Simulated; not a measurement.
# 3-layer 1T-SnS2 (AA) in a perpendicular field, part 2 of 3

Wanted: the out-of-plane response of the 3-layer 1T-SnS2 (AA). A positive field points along +c.

Plane-wave DFT, PBE-D3(BJ), built-in PAW.

So far. Step 2 (Relaxing the slab): The lattice constant a goes from 3.700 to 3.668 Å.

## (3) Single point, field 0, start network

A sawtooth potential applies the field, turning back in the middle of the vacuum. With the dipole correction the typed value is the field outside the slab. The induced dipole is small, so the SCF threshold is tight.

The cell differs from the one that the last finished run ended in (c 53.846 → 32.594 Å).

The input, input.yaml:

```yaml
crystal:
  lattice:
    - [3.6678846887, 0.0, 0.0]
    - [-1.8339423443, 3.1764813185, 0.0]
    - [0.0, 0.0, 32.5940355197]
  atoms:
    - { symbol: S, position: [0.6666666667, 0.3333333333, 0.2761241392] }
    - { symbol: Sn, position: [0.0, 0.0, 0.321606234] }
    - { symbol: S, position: [0.3333333333, 0.6666666667, 0.3670142221] }
    - { symbol: S, position: [0.6666666667, 0.3333333333, 0.4546173404] }
    - { symbol: Sn, position: [0.0, 0.0, 0.5] }
    - { symbol: S, position: [0.3333333333, 0.6666666667, 0.5453826596] }
    - { symbol: S, position: [0.6666666667, 0.3333333333, 0.6329857779] }
    - { symbol: Sn, position: [0.0, 0.0, 0.678393766] }
    - { symbol: S, position: [0.3333333333, 0.6666666667, 0.7238758608] }
kpoints:
  mp_grid: { grid: [18, 18, 1] }
  band_path:
    path: [[0, 0, 0], [0.5, 0, 0], [0.33333333, 0.33333333, 0], [0, 0, 0]]
    npoints: 16
hamiltonian:
  xc: pbe
  dispersion: d3bj
scf:
  occupations: { method: fermi_dirac, width: 0.02585 }
  convergence: { dr2_threshold: 1.0e-10 }
efield:
  axis: 3
  dipole_correction: true
  ramp_position: 0.97
  ramp_width: 0.06
  amplitude: 0
output:
  dos: { projected: true, e_range: [-6, 5] }
  write_potential: true
  write_density: true
  volumetric_format: npy
  elf: true
```

Started as:

```bash
> dft run input.yaml --threads 4 --pin off --max-ram 8192MiB --backend cpu --events-out ev --progress --plain --runs-dir out
```

Numbers of over 12 decimals in the logs are rounded to 6 here.

Output:

```text
[...]
Crystal: 9 atoms, lattice volume = 379.752 Å³
Basis set: ecut = 420 eV, 7405 PW (Γ)
Bands: 48, of which v1, the nominal top of the filled ones, is band 39 counted from 1 (38 counted from 0)
Symmetry: 6 space group operations
k-points: 37 of 324 (time reversal used)
[...]
SCF iter   1: F=—  HF=-23490.959685 eV  |F-HF|=—  |Δ(HF+E_count)|=         —  Δρ=1.00e-3  dr2=1.11e-2  ethr=1.77e-3  p=0.000 e·Å  D=1.13e-14 V/Å  ΔV_dip=-0.00 eV  dr2_dipole=5.42e-8  V_vac-E_F(+/−)=5.80/5.80 eV  ⟨swp⟩=11.1  Hψ=10070  notcnv=0  defer=8
efield: sawtooth ramp at fractional position 0.9700 (set: `efield.ramp_position`, or a place that a band, a saddle search or an elastic batch's reference lends), width 0.0600; the density the first Hamiltonian is built on has a dipole p = 0.000 e·Å; the dipole correction subtracts the counter field D = 1.13e-14 V/Å, which shifts the + side's vacuum level by -0.00 eV against the − side's; the planar-averaged density in the ramp window peaks in size at 7.0e-6 e/Å³
[...]
SCF iter   2: F=—  HF=-23490.955880 eV  |F-HF|=—  |Δ(HF+E_count)|=   3.81e-3  Δρ=7.17e-4  dr2=9.52e-3  ethr=1.43e-5  p=0.000 e·Å  D=5.49e-5 V/Å  ΔV_dip=-0.00 eV  dr2_dipole=2.56e-7  V_vac-E_F(+/−)=5.94/5.94 eV  ⟨swp⟩=3.6  Hψ=3805  notcnv=0  defer=114
[...]
SCF iter  13: F=-23490.955884 eV  HF=-23490.955884 eV  |F-HF|=8.73e-11  |Δ(HF+E_count)|=  3.64e-12  Δρ=5.55e-8  dr2=2.31e-11  ethr=1.00e-12  p=-0.000 e·Å  D=-6.48e-8 V/Å  ΔV_dip=0.00 eV  dr2_dipole=3.24e-13  V_vac-E_F(+/−)=5.93/5.93 eV  ⟨swp⟩=12.9  Hψ=5775  notcnv=0
SCF 1 converged in 13 iterations: F = -23490.955884 eV  dr2 = 2.31e-11
[...]
NSCF: frozen V_eff on 49 k-points
efield: sawtooth ramp at fractional position 0.9700 (kept from the solve that this one continues, or follows in the run), width 0.0600; the density the first Hamiltonian is built on has a dipole p = -0.000 e·Å; the dipole correction subtracts the counter field D = -6.48e-8 V/Å, which shifts the + side's vacuum level by +0.00 eV against the − side's; the planar-averaged density in the ramp window peaks in size at 3.5e-8 e/Å³
WARN: The output density's exchange-correlation potential varies sharply where the density is thin. Do not read a vacuum level from v_tot or v_xc, or from such a field of the output density. On a cell that repeats whose density bears no net charge and no dipole along the vacuum's axis use v_es (v_loc + v_h of the components); under efield.dipole_correction with no amplitude use v_es + v_field, which holds any externa [...]
SCF converged after 13 iterations
Free energy (F): -23490.955884 eV
[...]
Internal energy: -23490.955884 eV  (E = F + TS)
E sigma→0 (E₀):  -23490.955884 eV
Fermi energy:    1.121395 eV
Dipole field:    D = 0.000000 V/Å  (p = 0.000001 e·Å, saw-weighted, corrected)
Work function:   Φ+ = 5.9264 eV   Φ− = 5.9264 eV
Levels:          The Fermi level and band energies are counted from a zero that moves with the ramp; work functions are not
[...]
--- Band table (eV; the first three rows and the last of 37) ---
  k-point 0: bands = [... 35 lower, 0.1612, 0.1714, 0.2005, 0.2005, 2.4072, 2.8572, 3.3021, 4.0713, ... 5 higher]
  k-point 1: bands = [... 35 lower, 0.1242, 0.2024, 0.2359, 0.2455, 2.6149, 2.9804, 3.3383, 4.2637, ... 5 higher]
  k-point 2: bands = [... 35 lower, 0.1560, 0.2467, 0.2860, 0.3022, 3.0045, 3.1787, 3.3483, 4.6613, ... 5 higher]
  k-point 36: bands = [... 35 lower, -0.3906, -0.3906, 0.0022, 0.0022, 2.5055, 2.9007, 3.2900, 5.9271, ... 5 higher]
```

The job ended after 66 s (4 threads of Intel Xeon at 2.50GHz (Skylake/Cascade Lake), shared host; peak memory 1.3 GiB; 4.2 min of CPU time).

Reading the cycles: dr2 is the Hartree energy of the density residual (eV), the measure of convergence; HF is the Harris–Foulkes estimate of the energy, which meets the free energy F at convergence.

This step gave:

```
gap on the k-mesh                  : 1.468 eV
dipole along the normal            : 1.03e-6 e·Å
gap along the path                 : 1.461 eV
smallest direct gap along the path : 1.713 eV
ionisation energy, upper face      : 6.673 eV
electron affinity, upper face      : 5.212 eV
gap, the smaller of path and mesh  : 1.461 eV
```

Running mean over a fixed 2.8 Å (it still follows the layers) of the planar mean; the ramp of the sawtooth is left out. The electron's electrostatic potential energy less the Fermi level by z:

| z (Å) | electron's electrostatic potential energy less the Fermi level (eV) |
| --- | --- |
| 3.5 | 5.93 |
| 4.0 | 5.93 |
| 4.5 | 5.93 |
| 5.0 | 5.93 |
| 5.5 | 5.92 |
| 6.0 | 5.90 |
| 6.5 | 5.79 |
| 7.0 | 5.26 |
| 7.5 | 3.71 |
| 8.0 | 1.67 |
| 8.5 | -0.346 |
| 9.0 | -1.98 |
| 9.5 | -3.23 |
| 10.0 | -4.15 |
| 10.5 | -4.34 |
| 11.0 | -4.13 |
| 11.5 | -3.17 |
| 12.0 | -1.96 |
| 12.5 | -0.477 |
| 13.0 | 0.681 |
| 13.5 | 0.885 |
| 14.0 | 0.292 |
| 14.5 | -1.17 |
| 15.0 | -2.49 |
| 15.5 | -3.71 |
| 16.0 | -4.30 |
| 16.5 | -4.34 |
| 17.0 | -3.88 |
| 17.5 | -2.72 |
| 18.0 | -1.45 |
| 18.5 | 0.0625 |
| 19.0 | 0.846 |
| 19.5 | 0.778 |
| 20.0 | -0.188 |
| 20.5 | -1.71 |
| 21.0 | -2.93 |
| 21.5 | -4.01 |
| 22.0 | -4.34 |
| 22.5 | -4.22 |
| 23.0 | -3.46 |
| 23.5 | -2.22 |
| 24.0 | -0.699 |
| 24.5 | 1.28 |
| 25.0 | 3.34 |
| 25.5 | 5.05 |
| 26.0 | 5.74 |
| 26.5 | 5.89 |
| 27.0 | 5.92 |
| 27.5 | 5.92 |
| 28.0 | 5.93 |
| 28.5 | 5.93 |
| 29.0 | 5.93 |

The density of states has structure finer than the step of the table below, so its rows give means over 0.25 eV, whole bins alone (the curve runs from -6 to 2.71 eV). Peaks (eV: height): -2.910: 11.0, -1.810: 11.3, -1.620: 13.5, -1.510: 15.7, -1.420: 21.4, -1.120: 17.7, -1.040: 23.2.

Table of density of states by energy, zero at the Fermi level of the run, which the smearing sets inside the gap; means over each step:

| energy (eV) | density of states (states/eV a cell) |
| --- | --- |
| -5.75 | 1.29 |
| -5.50 | 0.655 |
| -5.25 | 1.55 |
| -5.00 | 4.01 |
| -4.75 | 5.33 |
| -4.50 | 4.20 |
| -4.25 | 3.64 |
| -4.00 | 4.41 |
| -3.75 | 4.96 |
| -3.50 | 5.99 |
| -3.25 | 7.80 |
| -3.00 | 8.19 |
| -2.75 | 5.69 |
| -2.50 | 5.58 |
| -2.25 | 4.51 |
| -2.00 | 5.36 |
| -1.75 | 8.11 |
| -1.50 | 11.9 |
| -1.25 | 12.3 |
| -1.00 | 14.3 |
| -0.75 | 2.90 |
| -0.50 | 0 |
| -0.25 | 0 |
| 0.00 | 0 |
| 0.25 | 0 |
| 0.50 | 0 |
| 0.75 | 0.794 |
| 1.00 | 2.21 |
| 1.25 | 3.05 |
| 1.50 | 4.97 |
| 1.75 | 5.52 |
| 2.00 | 5.87 |
| 2.25 | 1.78 |
| 2.50 | 0 |

Projected DOS per atom over height of the atomic layer and energy from the Fermi level. Layers: S Sn S S Sn S S Sn S from below.

Values in states/eV, 22 rows by 9 columns, each cell a mean:
```
0.00 0.00 0.00 0.00 0.00 0.00 0.00 0.00 0.00
0.36 0.51 0.37 0.39 0.53 0.39 0.37 0.51 0.36
0.54 0.71 0.54 0.45 0.61 0.45 0.54 0.71 0.54
0.36 0.46 0.35 0.43 0.55 0.43 0.35 0.46 0.36
0.19 0.24 0.18 0.17 0.23 0.17 0.18 0.24 0.19
0.00 0.00 0.00 0.00 0.00 0.00 0.00 0.00 0.00
0.00 0.00 0.00 0.00 0.00 0.00 0.00 0.00 0.00
0.00 0.00 0.00 0.00 0.00 0.00 0.00 0.00 0.00
0.16 0.00 0.20 0.31 0.00 0.31 0.20 0.00 0.16
2.06 0.07 2.22 2.29 0.05 2.29 2.22 0.07 2.06
1.97 0.12 1.91 1.29 0.18 1.29 1.91 0.12 1.97
1.25 0.17 0.91 1.14 0.16 1.14 0.91 0.17 1.25
0.70 0.19 0.59 0.79 0.18 0.79 0.59 0.19 0.70
0.77 0.32 0.70 0.81 0.34 0.81 0.70 0.32 0.77
1.08 0.58 1.11 0.89 0.49 0.89 1.11 0.58 1.08
0.73 0.47 0.82 0.92 0.51 0.92 0.82 0.47 0.73
0.55 0.41 0.60 0.62 0.41 0.62 0.60 0.41 0.55
0.42 0.33 0.47 0.46 0.34 0.46 0.47 0.33 0.42
0.55 0.51 0.60 0.54 0.46 0.54 0.60 0.51 0.55
0.39 0.40 0.44 0.45 0.42 0.45 0.44 0.40 0.39
0.08 0.07 0.08 0.16 0.15 0.16 0.08 0.07 0.08
0.18 0.15 0.18 0.09 0.09 0.09 0.18 0.15 0.18
```
Columns: height of the atomic layer (Å) from 9 to 23.6 (not evenly spaced); rows upwards: energy from the Fermi level (eV) from -5.96 to 2.68.

Electronic bands along the path, in eV, zero at the Fermi level of the run, which the smearing sets inside the gap:

| point | band 36 | band 37 | band 38 | band 39 | band 40 | band 41 | band 42 | band 43 |
| --- | --- | --- | --- | --- | --- | --- | --- | --- |
| Γ | -0.96 | -0.95 | -0.92 | -0.92 | 1.29 | 1.74 | 2.18 | 2.95 |
| halfway | -1.07 | -0.94 | -0.90 | -0.84 | 1.48 | 1.73 | 1.95 | 3.97 |
| M | -1.34 | -1.29 | -1.13 | -1.00 | 0.72 | 0.73 | 0.93 | 3.79 |
| halfway | -1.54 | -1.43 | -1.21 | -1.07 | 1.39 | 1.49 | 1.58 | 4.61 |
| K | -1.51 | -1.51 | -1.12 | -1.12 | 1.38 | 1.78 | 2.17 | 4.81 |
| halfway | -1.59 | -1.34 | -0.96 | -0.82 | 1.98 | 2.01 | 2.02 | 4.63 |
| Γ | -0.96 | -0.95 | -0.92 | -0.92 | 1.29 | 1.74 | 2.18 | 2.95 |

Valence density in the ca plane at fractional y = 0.000, with atoms of Sn within 0.2 Å of it. It is the smooth field of the valence electrons, not physical close to the nuclei.

Ten steps, logarithmic in the rise over the least value, from '0' (0 e/Å³) to '9' (14 e/Å³), each cell a mean:
```
00000000000000000000124798621000000012479862
00000000000000000000113565421100000012356542
00000000000000000001122233222110000112223322
00000000000000000012222111222210001222211122
00000000000000000012222111222211001222211122
00000000000000000012222111222211001222211122
00000000000000000011222222222110001122222222
00000000000000000001122444321100000112244432
00000000000000000000124687521000000012368752
00000000000000000000125899631000000012489963
```
Columns run along c (16.0 Å, from fractional 0.05 to 0.54 of the cell), rows up along a (3.7 Å). Atoms in or near the plane, at fractional coordinates: Sn at (0.32, 0.00), Sn at (0.50, 0.00).

ELF in the ca plane at fractional y = 0.000, with atoms of Sn within 0.2 Å of it. It is the smooth field of the valence electrons, not physical close to the nuclei.

Ten even steps from '0' (0.00) to '9' (0.76), each cell a mean:
```
00000000000000000000123100232100000012310023
00000000000000000012333222333210001233322233
00000000000000001346664333456641003566433345
00000000000000013689986323589973016898632358
00000000000000024799997312589984027999731258
00000000000000014799997322589984027999732258
00000000000000002467875323478762015787532347
00000000000000000123443333345421002344333334
00000000000000000001233101332100000123310133
00000000000000000000123000232000000012300023
```
Columns run along c (16.0 Å, from fractional 0.05 to 0.54 of the cell), rows up along a (3.7 Å). Atoms in or near the plane, at fractional coordinates: Sn at (0.32, 0.00), Sn at (0.50, 0.00).

Electrostatic potential energy in the ca plane at fractional y = 0.000, with atoms of Sn within 0.2 Å of it. With pseudopotentials it is smooth inside the atoms' cores, unlike the true potential.

Values in eV, 6 rows by 16 columns, each cell a mean:
```
  7   7   7   7   7   7   6   1  -7  -7   2   6   6  -2  -4  -9
  7   7   7   7   7   7   6   3  -7  -7   3   6   5   2  -9  -5
  7   7   7   7   7   7   5   1   2   2   1   5   4   0   2   2
  7   7   7   7   7   7   5   1   1   1   1   5   5   1   0   1
  7   7   7   7   7   7   6   3 -11 -10   3   6   6   1 -12  -8
  7   7   7   7   7   7   6   0  -4  -4   1   6   6  -4   1  -7
```
Columns run along c (16.0 Å, from fractional 0.05 to 0.54 of the cell; values clipped at the 3rd and 97th percentile), rows up along a (3.7 Å). Atoms in or near the plane, at fractional coordinates: Sn at (0.32, 0.00), Sn at (0.50, 0.00).

The gap is 1.46 eV, with the valence edge 6.67 eV and the conduction edge 5.21 eV under the upper vacuum level.

## (4) Atoms held, field 0.05 V/Å

input.yaml, as its differences from that of step 3:

```diff
@@ -31,5 +31,4 @@
   ramp_width: 0.06
-  amplitude: 0
+  amplitude: 0.05
 output:
-  dos: { projected: true, e_range: [-6, 5] }
   write_potential: true
@@ -37,2 +36 @@
   volumetric_format: npy
-  elf: true
```

Output:

```text
[...]
Crystal: 9 atoms, lattice volume = 379.752 Å³
Basis set: ecut = 420 eV, 7405 PW (Γ)
Bands: 48, of which v1, the nominal top of the filled ones, is band 39 counted from 1 (38 counted from 0)
Symmetry: 6 space group operations
k-points: 37 of 324 (time reversal used)
[...]
k-point 0: bands = [... 35 lower, 0.1498, 0.1726, 0.2219, 0.2219, 2.4046, 2.8577, 3.3039, 4.0560, ... 5 higher]
  k-point 1: bands = [... 35 lower, 0.1148, 0.1917, 0.2378, 0.2657, 2.6118, 2.9811, 3.3405, 4.2493, ... 5 higher]
  k-point 2: bands = [... 35 lower, 0.1475, 0.2383, 0.2874, 0.3189, 2.9984, 3.1797, 3.3532, 4.6473, ... 5 higher]
  k-point 36: bands = [... 35 lower, -0.3933, -0.3888, -0.0006, 0.0098, 2.5031, 2.9003, 3.2925, 5.9190, ... 5 higher]
[key lines of the parts left out:]
SCF converged after 14 iterations
Free energy (F): -23490.957066 eV
Fermi energy:    1.116644 eV
Dipole field:    D = 0.022534 V/Å  (p = 0.047290 e·Å, saw-weighted, corrected)
```

It took 66 s on 4 threads; peak memory 1.1 GiB.

The dipole is 0.0473 e·Å, and the gap 1.438 eV.

## (5) Single point, field -0.05 V/Å

input.yaml, as its differences from that of step 4:

```diff
@@ -31,3 +31,3 @@
   ramp_width: 0.06
-  amplitude: 0.05
+  amplitude: -0.05
 output:
```

Output:

```text
[...]
Crystal: 9 atoms, lattice volume = 379.752 Å³
Basis set: ecut = 420 eV, 7405 PW (Γ)
Bands: 48, of which v1, the nominal top of the filled ones, is band 39 counted from 1 (38 counted from 0)
Symmetry: 6 space group operations
k-points: 37 of 324 (time reversal used)
[...]
k-point 0: bands = [... 35 lower, 0.1498, 0.1726, 0.2219, 0.2219, 2.4046, 2.8577, 3.3039, 4.0560, ... 5 higher]
  k-point 1: bands = [... 35 lower, 0.1148, 0.1917, 0.2378, 0.2657, 2.6118, 2.9811, 3.3405, 4.2493, ... 5 higher]
  k-point 2: bands = [... 35 lower, 0.1475, 0.2383, 0.2874, 0.3189, 2.9984, 3.1797, 3.3532, 4.6473, ... 5 higher]
  k-point 36: bands = [... 35 lower, -0.3933, -0.3888, -0.0006, 0.0098, 2.5031, 2.9003, 3.2925, 5.9190, ... 5 higher]
[key lines of the parts left out:]
SCF converged after 14 iterations
Free energy (F): -23490.957066 eV
Fermi energy:    1.116644 eV
Dipole field:    D = -0.022533 V/Å  (p = -0.047289 e·Å, saw-weighted, corrected)
```

Run time: 67 s. Hardware: 4 threads; peak memory 1.1 GiB; 4.2 min of CPU time.

The dipole is -0.0473 e·Å, and the gap 1.438 eV.

## (6) Atoms held, field 0.1 V/Å

input.yaml, as its differences from that of step 5:

```diff
@@ -29,5 +29,5 @@
   dipole_correction: true
-  ramp_position: 0.97
-  ramp_width: 0.06
-  amplitude: -0.05
+  ramp_position: 0.9616
+  ramp_width: 0.0767
+  amplitude: 0.1
 output:
```

Output:

```text
[...]
Crystal: 9 atoms, lattice volume = 379.752 Å³
Basis set: ecut = 420 eV, 7405 PW (Γ)
Bands: 48, of which v1, the nominal top of the filled ones, is band 39 counted from 1 (38 counted from 0)
Symmetry: 6 space group operations
k-points: 37 of 324 (time reversal used)
[...]
k-point 0: bands = [... 35 lower, 0.1400, 0.1763, 0.2590, 0.2590, 2.3972, 2.8593, 3.3091, 4.0194, ... 5 higher]
  k-point 1: bands = [... 35 lower, 0.1170, 0.1814, 0.2438, 0.3019, 2.6026, 2.9830, 3.3472, 4.2137, ... 5 higher]
  k-point 2: bands = [... 35 lower, 0.1240, 0.2282, 0.2916, 0.3524, 2.9812, 3.1823, 3.3673, 4.6148, ... 5 higher]
  k-point 36: bands = [... 35 lower, -0.3967, -0.3877, 0.0017, 0.0222, 2.4961, 2.8994, 3.3000, 5.9070, ... 5 higher]
[key lines of the parts left out:]
SCF converged after 15 iterations
Free energy (F): -23490.960613 eV
Fermi energy:    1.107642 eV
Dipole field:    D = 0.045077 V/Å  (p = 0.094600 e·Å, saw-weighted, corrected)
```

Wall time 70 s (4 threads); peak memory 1.1 GiB.

The dipole is 0.0946 e·Å, and the gap 1.396 eV.

## (7) Single point, field -0.1 V/Å

input.yaml, as its differences from that of step 6:

```diff
@@ -31,3 +31,3 @@
   ramp_width: 0.0767
-  amplitude: 0.1
+  amplitude: -0.1
 output:
```

Output:

```text
[...]
Crystal: 9 atoms, lattice volume = 379.752 Å³
Basis set: ecut = 420 eV, 7405 PW (Γ)
Bands: 48, of which v1, the nominal top of the filled ones, is band 39 counted from 1 (38 counted from 0)
Symmetry: 6 space group operations
k-points: 37 of 324 (time reversal used)
[...]
k-point 0: bands = [... 35 lower, 0.1398, 0.1761, 0.2588, 0.2588, 2.3970, 2.8592, 3.3090, 4.0193, ... 5 higher]
  k-point 1: bands = [... 35 lower, 0.1168, 0.1813, 0.2436, 0.3018, 2.6025, 2.9829, 3.3470, 4.2135, ... 5 higher]
  k-point 2: bands = [... 35 lower, 0.1238, 0.2280, 0.2914, 0.3522, 2.9810, 3.1821, 3.3671, 4.6147, ... 5 higher]
  k-point 36: bands = [... 35 lower, -0.3969, -0.3878, 0.0015, 0.0221, 2.4959, 2.8992, 3.2998, 5.9069, ... 5 higher]
[key lines of the parts left out:]
SCF converged after 15 iterations
Free energy (F): -23490.960613 eV
Fermi energy:    1.107463 eV
Dipole field:    D = -0.045077 V/Å  (p = -0.094600 e·Å, saw-weighted, corrected)
```

Elapsed: 72 s, on 4 threads; peak memory 1.1 GiB; 4.5 min of CPU time.

The dipole is -0.0946 e·Å, and the gap 1.396 eV.

## (8) Single point, field 0.2 V/Å

input.yaml, as its differences from that of step 7:

```diff
@@ -31,3 +31,3 @@
   ramp_width: 0.0767
-  amplitude: -0.1
+  amplitude: 0.2
 output:
```

Output:

```text
[...]
Crystal: 9 atoms, lattice volume = 379.752 Å³
Basis set: ecut = 420 eV, 7405 PW (Γ)
Bands: 48, of which v1, the nominal top of the filled ones, is band 39 counted from 1 (38 counted from 0)
Symmetry: 6 space group operations
k-points: 37 of 324 (time reversal used)
[...]
k-point 0: bands = [... 35 lower, 0.1355, 0.1906, 0.3410, 0.3410, 2.3686, 2.8646, 3.3295, 3.9357, ... 5 higher]
  k-point 1: bands = [... 35 lower, 0.1748, 0.1834, 0.2699, 0.3830, 2.5683, 2.9892, 3.3725, 4.1300, ... 5 higher]
  k-point 2: bands = [... 35 lower, 0.0531, 0.2196, 0.3078, 0.4308, 2.9249, 3.1870, 3.4159, 4.5341, ... 5 higher]
  k-point 36: bands = [... 35 lower, -0.4056, -0.3872, 0.0196, 0.0594, 2.4690, 2.8960, 3.3281, 5.8721, ... 5 higher]
[key lines of the parts left out:]
SCF converged after 15 iterations
Free energy (F): -23490.974804 eV
Fermi energy:    1.094644 eV
Dipole field:    D = 0.090170 V/Å  (p = 0.189235 e·Å, saw-weighted, corrected)
```

The job ended after 68 s (4 threads; peak memory 1.1 GiB).

The dipole is 0.189 e·Å, and the gap 1.267 eV.

## (9) Atoms held, field -0.2 V/Å

input.yaml, as its differences from that of step 8:

```diff
@@ -31,3 +31,3 @@
   ramp_width: 0.0767
-  amplitude: 0.2
+  amplitude: -0.2
 output:
```

Output:

```text
[...]
Crystal: 9 atoms, lattice volume = 379.752 Å³
Basis set: ecut = 420 eV, 7405 PW (Γ)
Bands: 48, of which v1, the nominal top of the filled ones, is band 39 counted from 1 (38 counted from 0)
Symmetry: 6 space group operations
k-points: 37 of 324 (time reversal used)
[...]
k-point 0: bands = [... 35 lower, 0.1351, 0.1903, 0.3407, 0.3407, 2.3683, 2.8643, 3.3291, 3.9353, ... 5 higher]
  k-point 1: bands = [... 35 lower, 0.1745, 0.1831, 0.2696, 0.3827, 2.5680, 2.9888, 3.3722, 4.1297, ... 5 higher]
  k-point 2: bands = [... 35 lower, 0.0527, 0.2192, 0.3074, 0.4304, 2.9246, 3.1866, 3.4155, 4.5337, ... 5 higher]
  k-point 36: bands = [... 35 lower, -0.4060, -0.3875, 0.0193, 0.0590, 2.4686, 2.8956, 3.3277, 5.8717, ... 5 higher]
[key lines of the parts left out:]
SCF converged after 15 iterations
Free energy (F): -23490.974804 eV
Fermi energy:    1.094286 eV
Dipole field:    D = -0.090170 V/Å  (p = -0.189235 e·Å, saw-weighted, corrected)
```

Wall time 70 s (4 threads); peak memory 1.1 GiB.

The dipole is -0.189 e·Å, and the gap 1.267 eV.

[end of part 2 of 3]

[Logs are printed without paths, hosts, clocks, repeated set-up lines and the standing remarks that a program may print on its own settings, such as how far it seeks lower states.]

[Hosts, paths, dates, database ids (printed as entryN), source tags and the programs' standing remarks are cut or masked in the printed files.]

[Maps of the electrostatic potential energy from the program leave out the sawtooth potential of an applied field or a dipole correction, so their vacuum need not be flat; planar profiles and work functions include it.]

[The density of states shown here was stored with 400 of the rows of the run's finer table, so its peaks can read low, often by over a quarter, or be missed, and its means over a window can be off by a tenth or more.]
